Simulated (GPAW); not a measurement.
# How the plane-wave cutoff moves the magnetism of free-standing square Fe monolayer, spacing 2.52 A

Aim: see how far moments and order energies of free-standing square Fe monolayer, spacing 2.52 A move with the plane-wave cutoff, and what each rung costs.

Method: LDA; plane waves with GPAW's PAW setups, scalar-relativistic, in GPAW 26.7.0.

Report form: the programs' logs are mostly left out.

## Step 1: The starting structure

The cell holds 1 atom: 1 Fe. Its edges and angles: a = 2.520 Å, b = 2.520 Å, c = 14.000 Å, α = 90.0°, β = 90.0°, γ = 90.0°. model lattice. Vacuum lies along c.

Coordinates:

```
Fe
1.0
     2.52000    0.00000    0.00000
     0.00000    2.52000    0.00000
     0.00000    0.00000   14.00000
Fe
1
Direct
  0.00000 0.00000 0.50000
```

## Step 2: Rung 1 (250 eV), start ferro +

The ladder starts at a low cutoff and climbs, to see from where on the results stand still.

The input, order1.py:

```python
import json
import numpy as np
from ase import Atoms
from ase.parallel import paropen, parprint
from gpaw import GPAW

atoms = Atoms(['Fe'],
    cell=[[2.52, 0.0, 0.0],
         [0.0, 2.52, 0.0],
         [0.0, 0.0, 14.0]],
    scaled_positions=[[0.0, 0.0, 0.5]],
    pbc=True,
    magmoms=[2.8])
atoms.calc = GPAW(mode={'name': 'pw', 'ecut': 250},
    xc='LDA',
    kpts={'size': (10, 10, 1), 'gamma': True},
    occupations={'name': 'fermi-dirac', 'width': 0.05},
    convergence={'density': 1e-05, 'energy': 1e-05},
    maxiter=200,
    symmetry={'tolerance': 1e-4},
    txt='order1.txt')
e = atoms.get_potential_energy(force_consistent=True)
res = {'free_energy': e, 'energy_sigma0': atoms.get_potential_energy(), 'fermi_energy': atoms.calc.get_fermi_level()}
res['moments'] = atoms.get_magnetic_moments().tolist()
res['total'] = atoms.get_magnetic_moment()
parprint('site moments (muB):', np.round(res['moments'], 3))
parprint(f"total moment: {res['total']:.3f} muB")
parprint(f'free energy: {e:.6f} eV')
atoms.calc.write('order1.gpw')
with paropen('results.json', 'w') as f:
    json.dump(res, f)
```

Command:

```
$ OMP_NUM_THREADS=1 python3 order1.py > order1.log
```

The job ended after 7.6 s (1 MPI rank of Intel Xeon Platinum 8488C (Sapphire Rapids), shared host; peak memory 0.14 GiB).

Numbers from this step:

```
magnetization  : 3.084 μB
final state    : ferromagnetic
largest moment : 2.868 μB
```

After 15 cycles the largest moment stands at 2.87 μB.

## Step 3: Rung 1 (250 eV), start antiferro q=(0,1/2,0) +-

The second start gives the energy difference between the two end states, the quantity that is followed up the ladder. Its q is in fractions of the reciprocal vectors of the first run's cell.

order2.py is the script of step 2 with these lines changed:

```diff
@@ -6,12 +6,13 @@
 
-atoms = Atoms(['Fe'],
+atoms = Atoms(['Fe', 'Fe'],
     cell=[[2.52, 0.0, 0.0],
-         [0.0, 2.52, 0.0],
+         [0.0, 5.04, 0.0],
          [0.0, 0.0, 14.0]],
-    scaled_positions=[[0.0, 0.0, 0.5]],
+    scaled_positions=[[0.0, 0.0, 0.5],
+         [0.0, 0.5, 0.5]],
     pbc=True,
-    magmoms=[2.8])
+    magmoms=[2.8, -2.8])
 atoms.calc = GPAW(mode={'name': 'pw', 'ecut': 250},
     xc='LDA',
-    kpts={'size': (10, 10, 1), 'gamma': True},
+    kpts={'size': (10, 5, 1), 'gamma': True},
     occupations={'name': 'fermi-dirac', 'width': 0.05},
@@ -20,3 +21,3 @@
     symmetry={'tolerance': 1e-4},
-    txt='order1.txt')
+    txt='order2.txt')
 e = atoms.get_potential_energy(force_consistent=True)
@@ -28,3 +29,3 @@
 parprint(f'free energy: {e:.6f} eV')
-atoms.calc.write('order1.gpw')
+atoms.calc.write('order2.gpw')
 with paropen('results.json', 'w') as f:
```

Command:

```
$ OMP_NUM_THREADS=1 python3 order2.py > order2.log
```

The job ended after 15 s (1 MPI rank; peak memory 0.16 GiB).

Read from the output:

* magnetization: 0 μB
* final state: antiferromagnetic
* largest moment: 2.663 μB

This start lies +181.0 meV a seeded atom from the first; its largest moment is 2.66 μB.

## Step 4: Rung 2 (325 eV), start ferro +

order1.py is the script of step 2 with these lines changed:

```diff
@@ -13,3 +13,3 @@
     magmoms=[2.8])
-atoms.calc = GPAW(mode={'name': 'pw', 'ecut': 250},
+atoms.calc = GPAW(mode={'name': 'pw', 'ecut': 325},
     xc='LDA',
```

Command:

```
$ OMP_NUM_THREADS=1 python3 order1.py > order1.log
```

Run time: 11 s. Hardware: 1 MPI rank; peak memory 0.15 GiB.

Read from the output:

```yaml
magnetization: 3.085 μB
final_state: ferromagnetic
largest_moment: 2.870 μB
```

The largest moment is that of rung 1, at 1.5 times its CPU time.

## Step 5: Rung 2 (325 eV), start antiferro q=(0,1/2,0) +-

order2.py is the script of step 3 with these lines changed:

```diff
@@ -14,3 +14,3 @@
     magmoms=[2.8, -2.8])
-atoms.calc = GPAW(mode={'name': 'pw', 'ecut': 250},
+atoms.calc = GPAW(mode={'name': 'pw', 'ecut': 325},
     xc='LDA',
```

Command:

```
$ OMP_NUM_THREADS=1 python3 order2.py > order2.log
```

Wall time 28 s (1 MPI rank); peak memory 0.18 GiB.

This step gave:

```yaml
magnetization: 0 μB
final_state: antiferromagnetic
largest_moment: 2.664 μB
```

This start lies +181.1 meV a seeded atom from the first, a change of +0.2 meV since rung 1; its largest moment is 2.66 μB.

## Step 6: Rung 3 (400 eV), start ferro +

order1.py is the script of step 4 with these lines changed:

```diff
@@ -13,3 +13,3 @@
     magmoms=[2.8])
-atoms.calc = GPAW(mode={'name': 'pw', 'ecut': 325},
+atoms.calc = GPAW(mode={'name': 'pw', 'ecut': 400},
     xc='LDA',
```

Command:

```
$ OMP_NUM_THREADS=1 python3 order1.py > order1.log
```

It took 12 s on 1 MPI rank; peak memory 0.16 GiB.

This step gave:

| Quantity | Value |
| --- | --- |
| magnetization | 3.081 μB |
| final state | ferromagnetic |
| largest moment | 2.876 μB |

The largest moment moves by +0.01 μB from rung 2, at 1.1 times its CPU time.

## Step 7: Rung 3 (400 eV), start antiferro q=(0,1/2,0) +-

order2.py is the script of step 5 with these lines changed:

```diff
@@ -14,3 +14,3 @@
     magmoms=[2.8, -2.8])
-atoms.calc = GPAW(mode={'name': 'pw', 'ecut': 325},
+atoms.calc = GPAW(mode={'name': 'pw', 'ecut': 400},
     xc='LDA',
```

Command:

```
$ OMP_NUM_THREADS=1 python3 order2.py > order2.log
```

Run time: 31 s. Hardware: 1 MPI rank; peak memory 0.2 GiB.

Read from the output:

```yaml
magnetization: 0 μB
final_state: antiferromagnetic
largest_moment: 2.671 μB
```

This start lies +182.3 meV a seeded atom from the first, a change of +1.2 meV since rung 2; its largest moment is 2.67 μB.

## Step 8: Rung 4 (500 eV), start ferro +

order1.py is the script of step 6 with these lines changed:

```diff
@@ -13,3 +13,3 @@
     magmoms=[2.8])
-atoms.calc = GPAW(mode={'name': 'pw', 'ecut': 400},
+atoms.calc = GPAW(mode={'name': 'pw', 'ecut': 500},
     xc='LDA',
```

Command:

```
$ OMP_NUM_THREADS=1 python3 order1.py > order1.log
```

The job ended after 15 s (1 MPI rank; peak memory 0.17 GiB).

Read from the output:

| Quantity | Value |
| --- | --- |
| magnetization | 3.077 μB |
| final state | ferromagnetic |
| largest moment | 2.877 μB |

The largest moment is that of rung 3, at 1.3 times its CPU time.

## Step 9: Rung 4 (500 eV), start antiferro q=(0,1/2,0) +-

order2.py is the script of step 7 with these lines changed:

```diff
@@ -14,3 +14,3 @@
     magmoms=[2.8, -2.8])
-atoms.calc = GPAW(mode={'name': 'pw', 'ecut': 400},
+atoms.calc = GPAW(mode={'name': 'pw', 'ecut': 500},
     xc='LDA',
```

Command:

```
$ OMP_NUM_THREADS=1 python3 order2.py > order2.log
```

Run time: 53 s. Hardware: 1 MPI rank; peak memory 0.24 GiB.

This step gave:

| Item | Value |
| --- | --- |
| magnetization | 0 μB |
| final state | antiferromagnetic |
| largest moment | 2.673 μB |

This start lies +183.1 meV a seeded atom from the first, a change of +0.8 meV since rung 3; its largest moment is 2.67 μB.

## Step 10: Rung 5 (650 eV), start ferro +

order1.py is the script of step 8 with these lines changed:

```diff
@@ -13,3 +13,3 @@
     magmoms=[2.8])
-atoms.calc = GPAW(mode={'name': 'pw', 'ecut': 500},
+atoms.calc = GPAW(mode={'name': 'pw', 'ecut': 650},
     xc='LDA',
```

Command:

```
$ OMP_NUM_THREADS=1 python3 order1.py > order1.log
```

It took 19 s on 1 MPI rank; peak memory 0.2 GiB.

This step gave:

* magnetization: 3.077 μB
* final state: ferromagnetic
* largest moment: 2.878 μB

The largest moment is that of rung 4, at 1.3 times its CPU time.

## Step 11: Rung 5 (650 eV), start antiferro q=(0,1/2,0) +-

order2.py is the script of step 9 with these lines changed:

```diff
@@ -14,3 +14,3 @@
     magmoms=[2.8, -2.8])
-atoms.calc = GPAW(mode={'name': 'pw', 'ecut': 500},
+atoms.calc = GPAW(mode={'name': 'pw', 'ecut': 650},
     xc='LDA',
```

Command:

```
$ OMP_NUM_THREADS=1 python3 order2.py > order2.log
```

The job ended after 61 s (1 MPI rank; peak memory 0.29 GiB).

This step gave:

```
magnetization  : 0 μB
final state    : antiferromagnetic
largest moment : 2.674 μB
```

This start lies +183.3 meV a seeded atom from the first, a change of +0.1 meV since rung 4; its largest moment is 2.67 μB.

## Step 12: Rung 6 (800 eV), start ferro +

order1.py is the script of step 10 with these lines changed:

```diff
@@ -13,3 +13,3 @@
     magmoms=[2.8])
-atoms.calc = GPAW(mode={'name': 'pw', 'ecut': 650},
+atoms.calc = GPAW(mode={'name': 'pw', 'ecut': 800},
     xc='LDA',
```

Command:

```
$ OMP_NUM_THREADS=1 python3 order1.py > order1.log
```

Wall time 35 s (1 MPI rank); peak memory 0.23 GiB.

Numbers from this step:

```
magnetization  : 3.077 μB
final state    : ferromagnetic
largest moment : 2.880 μB
```

The largest moment is that of rung 5, at 1.8 times its CPU time.

## Step 13: Rung 6 (800 eV), start antiferro q=(0,1/2,0) +-

order2.py is the script of step 11 with these lines changed:

```diff
@@ -14,3 +14,3 @@
     magmoms=[2.8, -2.8])
-atoms.calc = GPAW(mode={'name': 'pw', 'ecut': 650},
+atoms.calc = GPAW(mode={'name': 'pw', 'ecut': 800},
     xc='LDA',
```

Command:

```
$ OMP_NUM_THREADS=1 python3 order2.py > order2.log
```

Wall time 1.8 min (1 MPI rank); peak memory 0.37 GiB.

This step gave:

| Item | Value |
| --- | --- |
| magnetization | 0 μB |
| final state | antiferromagnetic |
| largest moment | 2.675 μB |

This start lies +183.4 meV a seeded atom from the first, a change of +0.1 meV since rung 5; its largest moment is 2.68 μB.

## Step 14: The rungs together

Ladder, by row:

| rung | cutoff (eV) | state from the first start | state from the second start | second less first (meV a seeded atom) | moment, first (μB) | moment, second (μB) | CPU time (s) |
| --- | --- | --- | --- | --- | --- | --- | --- |
| 1 | 250 | ferromagnetic | antiferromagnetic | 181 | 2.868 | 2.663 | 22.35 |
| 2 | 325 | ferromagnetic | antiferromagnetic | 181.1 | 2.87 | 2.664 | 38.91 |
| 3 | 400 | ferromagnetic | antiferromagnetic | 182.3 | 2.876 | 2.671 | 42.53 |
| 4 | 500 | ferromagnetic | antiferromagnetic | 183.1 | 2.877 | 2.673 | 68.13 |
| 5 | 650 | ferromagnetic | antiferromagnetic | 183.3 | 2.878 | 2.674 | 80.01 |
| 6 | 800 | ferromagnetic | antiferromagnetic | 183.4 | 2.88 | 2.675 | 141.2 |

## Step 15: Summary of results

- range of the moment in the table, first start: 2.87 to 2.88 μB
- range of CPU time: 22 s to 2.4 min
- range of the energy difference: 181 to 183 meV a seeded atom
- first rung from which all stay within 9.2 meV of the last: 1

From rung 1 on the result stays within 2.4 meV of the last rung, inside the margin of 9.2 meV set for it, at 16 % of the last rung's cost. The first start ends lower on every rung of the table; whether functional and cell give the true order is another question.

[Logs and program files are shortened in this print: banners, set-up blocks, solver, clock and traceback lines can be left out without a mark of their own.]

[Logs are printed without paths, hosts, clocks, repeated set-up lines and the standing remarks that a program may print on its own settings, such as how far it seeks lower states.]

[Hosts, paths, dates, database ids (printed as entryN), source tags and the programs' standing remarks are cut or masked in the printed files.]

[Where a cell is said to come from a database of computed structures, the database is the Materials Project.]
